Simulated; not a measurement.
**Ir(111) / 4 layers Pd(111) / Ir(111): conductance against the functional**

Aim: how far does the functional move the conductance of Ir(111) / 4 layers Pd(111) / Ir(111), and what does each rung cost?

Main program and level: unnamed code; plane-wave DFT, LDA, PAW files; ballistic transport by layer matching (Landauer), zero bias, in the first sound run; inputs show where later runs differ.

## (1) The starting structure

The cell holds 12 atoms: 8 Ir and 4 Pd. Cell: a = 2.715 Å, b = 2.715 Å, c = 26.954 Å, α = 90.0°, β = 90.0°, γ = 120.0°. It derives from Ir and Pd. Regions: lead, 8 atoms (8 Ir); films, 4 atoms (4 Pd). The structure is stacked along c, and the current runs across the ab planes.

## (2) Rung 1

This rung of a ladder sets the functional to lda, with a cutoff of 420 eV. Energies from -0.27 to 0.27 eV in steps of 0.036 eV cover the slope of the Fermi function at 300 K, so the program can form a conductance.

The input, input.yaml:

```yaml
crystal:
  lattice:
    - [2.7148657757, 0.0, 0.0]
    - [-1.3574328878, 2.3511427296, 0.0]
    - [0.0, 0.0, 26.9539287047]
  atoms:
    - { symbol: Ir, position: [0.0, 0.0, 0.0411197686] }
    - { symbol: Ir, position: [0.3333333333, 0.6666666667, 0.1233593059] }
    - { symbol: Ir, position: [0.6666666667, 0.3333333333, 0.2055988431] }
    - { symbol: Ir, position: [0.0, 0.0, 0.2878383803] }
    - { symbol: Pd, position: [0.3333333333, 0.6666666667, 0.3717186117] }
    - { symbol: Pd, position: [0.6666666667, 0.3333333333, 0.4572395372] }
    - { symbol: Pd, position: [0.0, 0.0, 0.5427604628] }
    - { symbol: Pd, position: [0.3333333333, 0.6666666667, 0.6282813883] }
    - { symbol: Ir, position: [0.6666666667, 0.3333333333, 0.7121616197] }
    - { symbol: Ir, position: [0.0, 0.0, 0.7944011569] }
    - { symbol: Ir, position: [0.3333333333, 0.6666666667, 0.8766406941] }
    - { symbol: Ir, position: [0.6666666667, 0.3333333333, 0.9588802314] }
kpoints:
  mp_grid: { grid: [13, 13, 1] }
hamiltonian:
  xc: lda
scf:
  occupations: { method: fermi_dirac, width: 0.1 }
output:
  transmission:
    leads: [[0, 1]]
    kmesh: [20, 20]
    e_range: [-0.27, 0.27]
    de: 0.036
```

Command:

```
> dft run input.yaml --threads 4 --pin off --max-ram 8192MiB --backend cpu --events-out ev --progress --plain --runs-dir out
```

Numbers of over 12 decimals in the logs are rounded to 6 here.

Log:

```text
Engine: dft, aarch64-unknown-linux-gnu
Pseudopotentials: kind: paw
Pseudopotential: Ir, paw, valence charge 17, recommended cutoff 420 eV (normal), Ir.paw
Pseudopotential: Pd, paw, valence charge 18, recommended cutoff 420 eV (normal), Pd.paw
Functional definition: SPW92
  exchange = slater_x
  correlation = pw_c
Crystal: 12 atoms, lattice volume = 172.048 Å³
Basis set: ecut = 420 eV, 3397 PW (Γ)
Bands: 125, of which v1, the nominal top of the filled ones, is band 104 counted from 1 (103 counted from 0)
Symmetry: 12 space group operations
Space group: P-3m1 (ITA 164), of the structure as read, at distance tolerance 5.6e-5 Å
k-points: 21 of 169
Non-local potential: Ir, projectors of the file, l = 0: 3, l = 1: 2, l = 2: 2, l = 3: 1
Non-local potential: Pd, projectors of the file, l = 0: 2, l = 1: 2, l = 2: 2, l = 3: 1
PAW form: soft (Blöchl's): semilocal exchange-correlation on the pseudo side does not see the compensation charge
PAW frozen core: Ir, regenerated for the run's functional, and the local potential with it (the file was generated under x = pbe(κ = 0.804, μ = 0.219515), c = pbe(β = 0.066725))
PAW frozen core: Pd, regenerated for the run's functional, and the local potential with it (the file was generated under x = pbe(κ = 0.804, μ = 0.219515), c = pbe(β = 0.066725))
PAW one-centre angular grid: Ir, 590 points (default); XC on 64 Gauss nodes
PAW one-centre angular grid: Pd, 590 points (default); XC on 64 Gauss nodes
Initial density: superposition of atomic densities (neutral atoms: chi_scale 0, normalization atom), corrected by the library's trained network
Initial wavefunctions: pseudopotential atomic-orbital guess
Functional: x = slater, c = lda
SCF iter   1: F=—  HF=-120685.655034 eV  |F-HF|=—  |Δ(HF+E_count)|=         —  Δρ=1.98e-2  dr2=4.29e1  ethr=1.77e-3  ⟨swp⟩=5.5  Hψ=8980  notcnv=0  defer=60
preconditioner: auto → Kerker (q_TF=auto, 2.816 Å⁻¹)  [metal: Δε(μ)=0.018 eV  Ē_g=7.492 eV  σ=0.100 eV  W_gap=0.05  n_scr=66 (ndim 8)  ℏωp=30.0 eV  f_vac=0.000  D(μ)=12.12/eV (n_scr^D=156)]
SCF iter   2: F=—  HF=-120685.547539 eV  |F-HF|=—  |Δ(HF+E_count)|=   1.07e-1  Δρ=1.07e-2  dr2=1.82e1  ethr=1.77e-3  ⟨swp⟩=1.0  Hψ=3024  notcnv=0  defer=60
SCF iter   3: F=—  HF=-120685.463360 eV  |F-HF|=—  |Δ(HF+E_count)|=   8.42e-2  Δρ=2.11e-3  dr2=5.04e-1  ethr=1.77e-3  ⟨swp⟩=1.0  Hψ=2529  notcnv=0  defer=60
SCF iter   4: F=—  HF=-120685.456324 eV  |F-HF|=—  |Δ(HF+E_count)|=   7.04e-3  Δρ=7.47e-4  dr2=3.36e-2  ethr=2.42e-4  ⟨swp⟩=1.0  Hψ=2632  notcnv=0  defer=65
SCF iter   5: F=—  HF=-120685.455944 eV  |F-HF|=—  |Δ(HF+E_count)|=   3.79e-4  Δρ=2.74e-4  dr2=9.30e-4  ethr=1.62e-5  ⟨swp⟩=1.0  Hψ=2529  notcnv=0  defer=65
SCF iter   6: F=—  HF=-120685.455934 eV  |F-HF|=—  |Δ(HF+E_count)|=   9.91e-6  Δρ=1.04e-4  dr2=3.19e-4  ethr=4.47e-7  ⟨swp⟩=1.0  Hψ=2530  notcnv=0  defer=65
SCF iter   7: F=—  HF=-120685.455890 eV  |F-HF|=—  |Δ(HF+E_count)|=   4.46e-5  Δρ=2.93e-5  dr2=8.90e-6  ethr=1.53e-7  ⟨swp⟩=1.0  Hψ=2529  notcnv=0  defer=65
SCF iter   8: F=—  HF=-120685.455868 eV  |F-HF|=—  |Δ(HF+E_count)|=   2.16e-5  Δρ=9.56e-6  dr2=1.34e-6  ethr=4.28e-9  ⟨swp⟩=1.8  Hψ=2798  notcnv=0  defer=66
SCF iter   9: F=—  HF=-120685.455868 eV  |F-HF|=—  |Δ(HF+E_count)|=   4.03e-8  Δρ=5.12e-6  dr2=7.71e-7  ethr=6.45e-10  ⟨swp⟩=1.7  Hψ=2647  notcnv=0  defer=66
SCF iter  10: F=-120685.455868 eV  HF=-120685.455868 eV  |F-HF|=2.24e-8  |Δ(HF+E_count)|=   8.70e-9  Δρ=1.00e-6  dr2=2.27e-8  ethr=4.81e-11  ⟨swp⟩=6.7  Hψ=6584  notcnv=0
SCF 1 converged in 10 iterations: F = -120685.455868 eV  dr2 = 2.27e-8
  greatest PAW one-centre occupation: 1.000 electrons in one spin orbital (limit 2), on the Ir atom at site 9 (counted from 0), in its partial waves of l = 0
transmission: 214 of 2112 steps passed
transmission: 424 of 2112 steps passed
[...]
transmission: 2112 of 2112 steps passed
SCF converged after 10 iterations
Free energy (F): -120685.455868 eV
Harris-Foulkes:  -120685.455868 eV  (|F-HF|=2.24e-8)
Internal energy: -120684.985042 eV  (E = F + TS)
E sigma→0 (E₀):  -120685.220455 eV
Entropy (-TS):   -0.470826 eV (-39.236 meV/atom)
Fermi energy:    23.444638 eV
--- Per-component energies (eV) ---
  E_band       = -1270.773654
  E_kinetic    = 7040.791935
  E_local      = -15625.222038  (includes V_loc(G=0)·N_el)
  E_nonlocal   = 1528.750472
  E_hartree    = 6131.202379
  E_xc         = -2803.221642
  E_vxc        = -3245.882904  (∫ρ·V_xc dr)
  E_paw        = -86116.108712  (= ΣΔE_a)
  E_vpaw       = -3231.615433  (= ΣTr[D̂ρ^β])
  E_aug_tail   = 0.001140  (compensation charges beyond the density's cutoff)
  E_ewald      = -30847.194329
  E_core_change = 6.015752  (= ΣΔE_core)
  E_smearing   = -0.470826  (= −TS)
  E_closure    = 0.000000  (closes the sum)
  Σ components = -120685.455868   (vs F -120685.455868, Δ=0.00e0)
--- Band table (eV; the first three rows and the last of 21) ---
  k-point 0: bands = [... 100 lower, 22.1769, 22.1779, 22.1779, 22.2557, 22.2557, 22.3876, 22.3876, 22.4731, ... 17 higher]
  k-point 1: bands = [... 100 lower, 22.0524, 22.1136, 22.1834, 22.1900, 22.3003, 22.3606, 22.4516, 22.4984, ... 17 higher]
  k-point 2: bands = [... 100 lower, 21.8354, 21.9231, 22.1764, 22.2082, 22.2906, 22.3451, 22.5017, 22.7385, ... 17 higher]
  k-point 20: bands = [... 100 lower, 23.2720, 23.6026, 23.8205, 23.8389, 23.9669, 24.0088, 24.0354, 24.2734, ... 17 higher]
--- Transmission ---
  basis      : 55 plane waves across, 48 finite elements along
  points     : 44, standing for a mesh of 20 x 20
  filling    : by the input's occupations and mesh, since the crystals that have channels conduct as metals do. If one of these is a semiconductor, that mesh has misplaced its level
  energies   : 16 from -0.270000 to 0.270000 eV about the Fermi level, 0.036000 eV apart; the leads are filled to 0.000000 eV, and channels, transmission and decay are at 0.018000 eV
  crystal 0  : Ir1, at the sites [0, 1], period 2.2167 Å, over 17.73 Å; its Hamiltonian steps by up to 11.8 meV
    offset         : up to 0.0000 Å between an atom of the period and one for which it stands
    filled         : 12.7 meV over the level at which it is neutral
    channels       : 1.475000e0 a spin
    conductance    : 1.8006e15 S/m² at 300 K; may be off by some 0.0 % by where its bands' edges are placed, 5.9 % from the k-mesh, 0.2 % from the distance to neutral
    slowest decay  : 0.0787 /Å at (0.4000, 0.2000)
  junction   : crystal 0 to crystal 0, 0.70 to 25.44 Å
    transmission   : 5.964144e-1 a spin
    conductance    : 7.4512e14 S/m² at 300 K (7.0047e14 on every other point, 7.4286e14 on every other energy)
    error estimate : 0.3 % from the energy spacing and 0.0 % from band edges of the leads and from resonances (wavevectors taken as independent; lower de), 11.1 % from the k-mesh, 10.4 % from the steps of its leads' Hamiltonians or their offsets (lay more layers), 1.2 % from the distance to neutral
    resistance     : 7.8668e-4 Ω µm² beyond half of each lead's own
```

The job ended after 25 s (4 threads of Arm Neoverse V2, shared host; peak memory 0.85 GiB).

Reading the cycles: dr2 is the Hartree energy of the density residual (eV), the measure of convergence; HF is the Harris–Foulkes estimate of the energy, which meets the free energy F at convergence.

This step gave:

```yaml
free_energy: -120685.4559 eV
energy_at_zero_smearing: -120685.2205 eV
fermi_energy: 23.44 eV
cell_area: 6.383 Å²
step_of_the_lead_s_potential: 11.8 meV
ballistic_conductance_of_the_lead: 1.80e15 S/m²
estimated_errors_of_the_lead_s_conductance: 0, 5.9, 0.2 % (band edges, k-mesh, distance from neutral)
lead_conductance_per_cell: 1.483 G₀
conductance_of_the_junction: 7.45e14 S/m²
junction_conductance_per_cell: 0.6138 G₀
estimated_errors_of_the_junction_s_conductance: 0.3, 0, 11.1, 10.4, 1.2 % (energy step, band edges, k-mesh, leads' steps, distance from neutral)
area_resistance_that_the_stack_adds_contact_term_taken_off_spin_by_spin: 0.7867 fΩ m²
```

Per spin. Transmission, zone mean against energy, zero at the Fermi level:

| energy (eV) | transmission, zone mean |
| --- | --- |
| -0.270 | 0.833 |
| -0.234 | 0.829 |
| -0.198 | 0.855 |
| -0.162 | 0.872 |
| -0.126 | 0.786 |
| -0.090 | 0.715 |
| -0.054 | 0.627 |
| -0.018 | 0.614 |
| 0.018 | 0.596 |
| 0.054 | 0.608 |
| 0.090 | 0.579 |
| 0.126 | 0.524 |
| 0.162 | 0.457 |
| 0.198 | 0.459 |
| 0.234 | 0.464 |
| 0.270 | 0.470 |

Per spin. Table of open channels, zone mean, lead by energy, zero at the Fermi level:

| energy (eV) | open channels, zone mean, lead |
| --- | --- |
| -0.270 | 1.64 |
| -0.234 | 1.64 |
| -0.198 | 1.61 |
| -0.162 | 1.58 |
| -0.126 | 1.46 |
| -0.090 | 1.46 |
| -0.054 | 1.48 |
| -0.018 | 1.48 |
| 0.018 | 1.48 |
| 0.054 | 1.56 |
| 0.090 | 1.56 |
| 0.126 | 1.59 |
| 0.162 | 1.59 |
| 0.198 | 1.69 |
| 0.234 | 1.69 |
| 0.270 | 1.7 |

Transmission over k1 and k2. At -0.0180 eV from the Fermi level (the log's summary may quote the solved energy on the other side of it).

Ten even steps from '0' (0.00) to '9' (1.06):
```
83179559713816888861
11167000761116000006
87690000009678800008
59709999999079580008
45009999999900548008
55009999999990055808
89009998778999009866
17709997666799907711
81609997677679990618
43199998670768999913
88160999767767999061
11177099976667999077
86689009998778999009
58085500999999999005
48008450099999999005
58000859709999999079
88000088769000000967
16000006111670007611
81688886183179559713
48185458184818545818
```
Columns: k1 (b1) from -0.5 to 0.45; rows upwards: k2 (b2) from -0.5 to 0.45.

The lead's potential steps by 12 meV from period to period, small in itself. The program estimates the junction's conductance to 11 % from the k-mesh, 1.2 % from the leads' distance from neutral and 10 % from their steps.

By hand: 1/G − 1/G_lead = 1/0.7451 − 1/1.801 = 0.787 fΩ m² with G in 10¹⁵ S/m².

## (3) Rung 2

This rung of a ladder sets the functional to pbesol, with a cutoff of 420 eV.

This step: plane-wave DFT, PBEsol, PAW files; ballistic transport by layer matching (Landauer), zero bias.

input.yaml, as its differences from that of step 2:

```diff
@@ -21,3 +21,3 @@
 hamiltonian:
-  xc: lda
+  xc: pbesol
 scf:
```

Log:

```text
[...]
Crystal: 12 atoms, lattice volume = 172.048 Å³
Basis set: ecut = 420 eV, 3397 PW (Γ)
Bands: 125, of which v1, the nominal top of the filled ones, is band 104 counted from 1 (103 counted from 0)
Symmetry: 12 space group operations
[...]
k-points: 21 of 169
[...]
--- Transmission ---
  basis      : 55 plane waves across, 48 finite elements along
  points     : 44, standing for a mesh of 20 x 20
[...]
filled         : 13.2 meV over the level at which it is neutral
    channels       : 1.445000e0 a spin
[...]
slowest decay  : 0.0844 /Å at (0.4000, 0.2000)
  junction   : crystal 0 to crystal 0, 0.70 to 25.44 Å
    transmission   : 5.936429e-1 a spin
[...]
resistance     : 7.8986e-4 Ω µm² beyond half of each lead's own
[key lines of the parts left out:]
SCF converged after 10 iterations
Free energy (F): -122018.939432 eV
Fermi energy:    23.635036 eV
```

Wall time 26 s (4 threads); peak memory 0.86 GiB.

Numbers from this step:

* free energy: -122018.9394 eV
* energy at zero smearing: -122018.7051 eV
* Fermi energy: 23.64 eV
* step of the lead's potential: 11.7 meV
* ballistic conductance of the lead: 1.79e15 S/m²
* estimated errors of the lead's conductance: 0, 5.8, 0.1 % (band edges, k-mesh, distance from neutral)
* lead conductance per cell: 1.478 G₀
* conductance of the junction: 7.42e14 S/m²
* junction conductance per cell: 0.6114 G₀
* estimated errors of the junction's conductance: 0.3, 0, 11.1, 15.3, 1.2 % (energy step, band edges, k-mesh, leads' steps, distance from neutral)
* area resistance that the stack adds (contact term taken off, spin by spin): 0.7899 fΩ m²

The conductance of the junction is 7.4e14 S/m², 0.40 % under the 7.5e14 S/m² of the last finished run, within the error estimates, leads' steps apart, of 11 and 11 %. The estimate from the leads' steps, 15 %, is larger still.

## (4) Rung 3

This rung of a ladder sets the functional to pbe, with a cutoff of 420 eV.

This step: plane-wave DFT, PBE, PAW files; ballistic transport by layer matching (Landauer), zero bias.

input.yaml, as its differences from that of step 3:

```diff
@@ -21,3 +21,3 @@
 hamiltonian:
-  xc: pbesol
+  xc: pbe
 scf:
```

Log:

```text
[...]
Crystal: 12 atoms, lattice volume = 172.048 Å³
Basis set: ecut = 420 eV, 3397 PW (Γ)
Bands: 125, of which v1, the nominal top of the filled ones, is band 104 counted from 1 (103 counted from 0)
Symmetry: 12 space group operations
[...]
k-points: 21 of 169
[...]
--- Transmission ---
  basis      : 55 plane waves across, 48 finite elements along
  points     : 44, standing for a mesh of 20 x 20
[...]
filled         : 14.1 meV over the level at which it is neutral
    channels       : 1.445000e0 a spin
[...]
slowest decay  : 0.0886 /Å at (0.4000, 0.2000)
  junction   : crystal 0 to crystal 0, 0.70 to 25.44 Å
    transmission   : 5.819774e-1 a spin
[...]
resistance     : 8.0615e-4 Ω µm² beyond half of each lead's own
[key lines of the parts left out:]
SCF converged after 9 iterations
Free energy (F): -123373.822411 eV
Fermi energy:    23.804628 eV
```

Wall time 24 s (4 threads); peak memory 0.86 GiB; 84 s of CPU time.

Numbers from this step:

```yaml
free_energy: -123373.8224 eV
energy_at_zero_smearing: -123373.5888 eV
fermi_energy: 23.80 eV
step_of_the_lead_s_potential: 11.8 meV
lead_conductance_per_cell: 1.473 G₀
conductance_of_the_junction: 7.32e14 S/m²
junction_conductance_per_cell: 0.6034 G₀
estimated_errors_of_the_junction_s_conductance: 0.4, 0, 10.8, 13.6, 1.4 % (energy step, band edges, k-mesh, leads' steps, distance from neutral)
area_resistance_that_the_stack_adds_contact_term_taken_off_spin_by_spin: 0.8062 fΩ m²
```

The conductance of the junction is 7.3e14 S/m², 1.3 % under the 7.4e14 S/m² of the last finished run, within the error estimates, leads' steps apart, of 11 and 11 %. The estimate from the leads' steps, 14 %, is larger still.

## (5) Rung 4

This rung of a ladder sets the functional to rpbe, with a cutoff of 420 eV.

This step: plane-wave DFT, RPBE, PAW files; ballistic transport by layer matching (Landauer), zero bias.

input.yaml, as its differences from that of step 4:

```diff
@@ -21,3 +21,3 @@
 hamiltonian:
-  xc: pbe
+  xc: rpbe
 scf:
```

Log:

```text
[...]
Crystal: 12 atoms, lattice volume = 172.048 Å³
Basis set: ecut = 420 eV, 3397 PW (Γ)
Bands: 125, of which v1, the nominal top of the filled ones, is band 104 counted from 1 (103 counted from 0)
Symmetry: 12 space group operations
[...]
k-points: 21 of 169
[...]
--- Transmission ---
  basis      : 55 plane waves across, 48 finite elements along
  points     : 44, standing for a mesh of 20 x 20
[...]
filled         : 14.4 meV over the level at which it is neutral
    channels       : 1.445000e0 a spin
[...]
slowest decay  : 0.0905 /Å at (0.4000, 0.2000)
  junction   : crystal 0 to crystal 0, 0.70 to 25.44 Å
    transmission   : 5.767701e-1 a spin
[...]
resistance     : 8.1470e-4 Ω µm² beyond half of each lead's own
[key lines of the parts left out:]
SCF converged after 9 iterations
Free energy (F): -123512.068254 eV
Fermi energy:    23.888543 eV
```

It took 25 s on 4 threads; peak memory 0.86 GiB.

Numbers from this step:

- free energy: -123512.0683 eV
- energy at zero smearing: -123511.8349 eV
- Fermi energy: 23.89 eV
- step of the lead's potential: 11.9 meV
- estimated errors of the lead's conductance: 0, 5.7, 0.1 % (band edges, k-mesh, distance from neutral)
- lead conductance per cell: 1.471 G₀
- conductance of the junction: 7.27e14 S/m²
- junction conductance per cell: 0.5993 G₀
- estimated errors of the junction's conductance: 0.4, 0, 10.7, 12.7, 1.6 % (energy step, band edges, k-mesh, leads' steps, distance from neutral)
- area resistance that the stack adds (contact term taken off, spin by spin): 0.8147 fΩ m²

Per spin. Table of transmission, zone mean by energy, zero at the Fermi level:

| energy (eV) | transmission, zone mean |
| --- | --- |
| -0.270 | 0.792 |
| -0.234 | 0.821 |
| -0.198 | 0.832 |
| -0.162 | 0.860 |
| -0.126 | 0.790 |
| -0.090 | 0.711 |
| -0.054 | 0.619 |
| -0.018 | 0.598 |
| 0.018 | 0.577 |
| 0.054 | 0.588 |
| 0.090 | 0.561 |
| 0.126 | 0.501 |
| 0.162 | 0.443 |
| 0.198 | 0.451 |
| 0.234 | 0.456 |
| 0.270 | 0.461 |

The conductance of the junction is 7.3e14 S/m², 0.68 % under the 7.3e14 S/m² of the last finished run, within the error estimates, leads' steps apart, of 11 and 11 %. The estimate from the leads' steps, 13 %, is larger still.

(Continued in part 2 of 2.)

[Logs are printed without paths, hosts, clocks, repeated set-up lines and the standing remarks that a program may print on its own settings, such as how far it seeks lower states.]

[Hosts, paths, dates, database ids (printed as entryN), source tags and the programs' standing remarks are cut or masked in the printed files.]
